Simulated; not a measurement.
# 1T-NbSSe bilayer (AA) in a perpendicular field, part 2 of 2

Wanted: the out-of-plane response of the 1T-NbSSe bilayer (AA). A positive field points along +c.

Plane-wave DFT, PBE-D3(BJ), built-in PAW.

So far. Step 9 (Field on, atoms free, field 0.1 V/Å): The dipole is 0.0353 e·Å, 0.0611 e·Å from its value without field. Step 10 (Relaxing in the field, field -0.1 V/Å): The dipole is -0.0881 e·Å, -0.0623 e·Å from its value without field.

## (11) Response, atoms relaxed

This step: plane-wave DFT, PBE-D3(BJ), built-in PAW; response to a field along the normal, atoms relaxed.

The same analysis on the two relaxed runs holds the ionic part too; their mesh is coarser, so small differences from the held value can come from that.

Numbers from this step:

| Quantity | Value |
| --- | --- |
| equivalent conductor thickness p/(ε₀AE) | 11.29 Å |
| distance between the outer atoms | 9.180 Å |

Table of dipole of the cell by applied field:

```csv
applied field (V/Å),dipole of the cell (e·Å)
-0.1000,-0.0881
0.1000,0.0353
```

Local field over the applied field, running mean. From the potentials at -0.1 and 0.1 V/Å; running mean over 2.5 Å. Local field over applied field against z:

```
z (Å)  local field over applied field
  4.5                           0.998
  5.0                           0.995
  5.5                           0.987
  6.0                           0.963
  6.5                           0.907
  7.0                           0.797
  7.5                           0.632
  8.0                           0.455
  8.5                           0.281
  9.0                           0.148
  9.5                          0.0535
 10.0                          0.0161
 10.5                          0.0164
 11.0                          0.0120
 11.5                        -0.00513
 12.0                         0.00334
 12.5                          0.0106
 13.0                        -0.00585
 13.5                        -0.00400
 14.0                         0.00523
 14.5                          0.0151
 15.0                          0.0217
 15.5                         -3.6e-4
 16.0                         -0.0301
 16.5                         -0.0297
 17.0                         0.00721
 17.5                          0.0639
 18.0                           0.142
 18.5                           0.301
 19.0                           0.473
 19.5                           0.613
 20.0                           0.745
 20.5                           0.890
 21.0                           0.960
 21.5                           0.987
 22.0                           0.996
 22.5                           0.999
 23.0                           1.000
```

The induced electron density oscillates, so the rows of the table below give means over windows of 0.5 Å about each position, cut where the curve ends. Its maxima inside the range that stand out by 2 % of the span (Å: e/Å³ per V/Å): 7.93: 0.00327, 9.20: 0.00526, 11.18: 0.00163, 12.88: 6.6e-4, 14.72: 0.00226, 15.57: -0.00152, 17.13: 0.00616. Its minima: 8.78: -0.00387, 10.19: -0.00270, 11.75: 2.0e-4, 13.73: 2.5e-4, 15.15: -0.00273, 16.14: -0.00366, 18.97: -0.00629.

Electrons, planar mean, per unit field. Table of induced electron density by z; means over each step:

```
z (Å)  induced electron density (e/Å³ per V/Å)
  4.5                                   7.0e-6
  5.0                                   2.1e-5
  5.5                                   6.4e-5
  6.0                                   1.8e-4
  6.5                                   4.9e-4
  7.0                                  0.00121
  7.5                                  0.00248
  8.0                                  0.00296
  8.5                                  -6.7e-4
  9.0                                   7.0e-4
  9.5                                  0.00270
 10.0                                 -0.00154
 10.5                                 -0.00114
 11.0                                  0.00124
 11.5                                   8.6e-4
 12.0                                   3.0e-4
 12.5                                   3.4e-4
 13.0                                   5.8e-4
 13.5                                   3.1e-4
 14.0                                   3.6e-4
 14.5                                  0.00140
 15.0                                  -7.7e-4
 15.5                                 -0.00193
 16.0                                 -0.00306
 16.5                                 -0.00114
 17.0                                  0.00432
 17.5                                  0.00398
 18.0                                  -5.4e-5
 18.5                                 -0.00247
 19.0                                 -0.00580
 19.5                                 -0.00363
 20.0                                 -0.00151
 20.5                                  -5.4e-4
 21.0                                  -1.9e-4
 21.5                                  -6.0e-5
 22.0                                  -1.9e-5
 22.5                                  -5.9e-6
 23.0                                  -2.2e-6
```

The induced dipole is that of a conductor 11.29 Å thick.

## (12) Varying the input

This step: plane-wave DFT, PBE-D3(BJ), built-in PAW, but for the change named below.

A run with a changed input: it repeats the earlier run at 0.1 V/Å with scf.occupations.method from fermi_dirac to methfessel_paxton, scf.occupations.width from 0.05 to 0.3 and magnetization to spin_polarized: true.

The input, input.yaml:

```yaml
crystal:
  lattice:
    - [3.379715525, 0.0, 0.0]
    - [-1.6898577625, 2.9269195022, 0.0]
    - [0.0, 0.0, 27.1783427966]
  atoms:
    - { symbol: Se, position: [0.6666666667, 0.3333333333, 0.3311460183] }
    - { symbol: Nb, position: [0.0, 0.0, 0.3947473295] }
    - { symbol: S, position: [0.3333333333, 0.6666666667, 0.4503202249] }
    - { symbol: Se, position: [0.6666666667, 0.3333333333, 0.5498138449] }
    - { symbol: Nb, position: [0.0, 0.0, 0.6128947198] }
    - { symbol: S, position: [0.3333333333, 0.6666666667, 0.6688539817] }
kpoints:
  mp_grid: { grid: [18, 18, 1] }
  band_path:
    path: [[0, 0, 0], [0.5, 0, 0], [0.33333333, 0.33333333, 0], [0, 0, 0]]
    npoints: 16
hamiltonian:
  xc: pbe
  dispersion: d3bj
scf:
  occupations: { method: methfessel_paxton, width: 0.3 }
  convergence: { dr2_threshold: 1.0e-10 }
efield:
  axis: 3
  dipole_correction: true
  ramp_position: 0.954
  ramp_width: 0.0865
  amplitude: 0.1
output:
  write_potential: true
  write_density: true
  volumetric_format: npy
magnetization:
  spin_polarized: true
```

Launch:

```bash
dft run input.yaml --threads 4 --pin off --max-ram 6144MiB --backend cpu --events-out ev --progress --plain --runs-dir out
```

The job ended after 15 s (4 threads of AMD EPYC 9R14 (Zen 4), shared host; peak memory 1.2 GiB; 58 s of CPU time).

```
                     quantity  this run  earlier run  difference
dipole along the normal (e·Å)   0.03582      0.03584     -2.0e-5
```

The dipole moves by under 0.5 % or 5e-5 e·Å. The run took 15 SCF cycles against 12.

The change did no harm here.

## (13) Varying the input

This step: plane-wave DFT, PBE-D3(BJ), built-in PAW.

Another changed input: it repeats the earlier run at 0.1 V/Å with kpoints.mp_grid.shift to [0.5, 0.5, 0.0].

Edit input.yaml of step 12 so:

```diff
@@ -13,3 +13,3 @@
 kpoints:
-  mp_grid: { grid: [18, 18, 1] }
+  mp_grid: { grid: [18, 18, 1], shift: [0.5, 0.5, 0.0] }
   band_path:
@@ -21,3 +21,3 @@
 scf:
-  occupations: { method: methfessel_paxton, width: 0.3 }
+  occupations: { method: fermi_dirac, width: 0.05 }
   convergence: { dr2_threshold: 1.0e-10 }
@@ -33,3 +33 @@
   volumetric_format: npy
-magnetization:
-  spin_polarized: true
```

It took 23 s on 4 threads; peak memory 1.3 GiB.

```csv
quantity,this run,earlier run,difference
dipole along the normal (e·Å),0.03605,0.03584,2.1e-4
```

It moves by +0.000208 e·Å.

The change shows in the results, which are not taken further.

## (14) What came out

```yaml
gap_without_field: none
work_function_upper_face: 5.37 eV
step_between_the_vacuum_levels: 0.472 eV
equivalent_conductor_thickness_atoms_held: 11.3 Å
equivalent_conductor_thickness_atoms_relaxed: 11.3 Å
```

The induced dipole equals that of a perfect conductor 11.28 Å thick, while the outer atoms lie 9.18 Å apart. The two faces differ: the vacuum level above lies 0.47 eV higher than the one below. There is no gap over 0.03 eV, with or without the field. The first relaxation ran with spin and lost its moment, and the later runs have none; other magnetic states were not tried. Spin-orbit coupling is left out.

[Logs are printed without paths, hosts, clocks, repeated set-up lines and the standing remarks that a program may print on its own settings, such as how far it seeks lower states.]

[Hosts, paths, dates, database ids (printed as entryN), source tags and the programs' standing remarks are cut or masked in the printed files.]

[Maps of the electrostatic potential energy from the program leave out the sawtooth potential of an applied field or a dipole correction, so their vacuum need not be flat; planar profiles and work functions include it.]
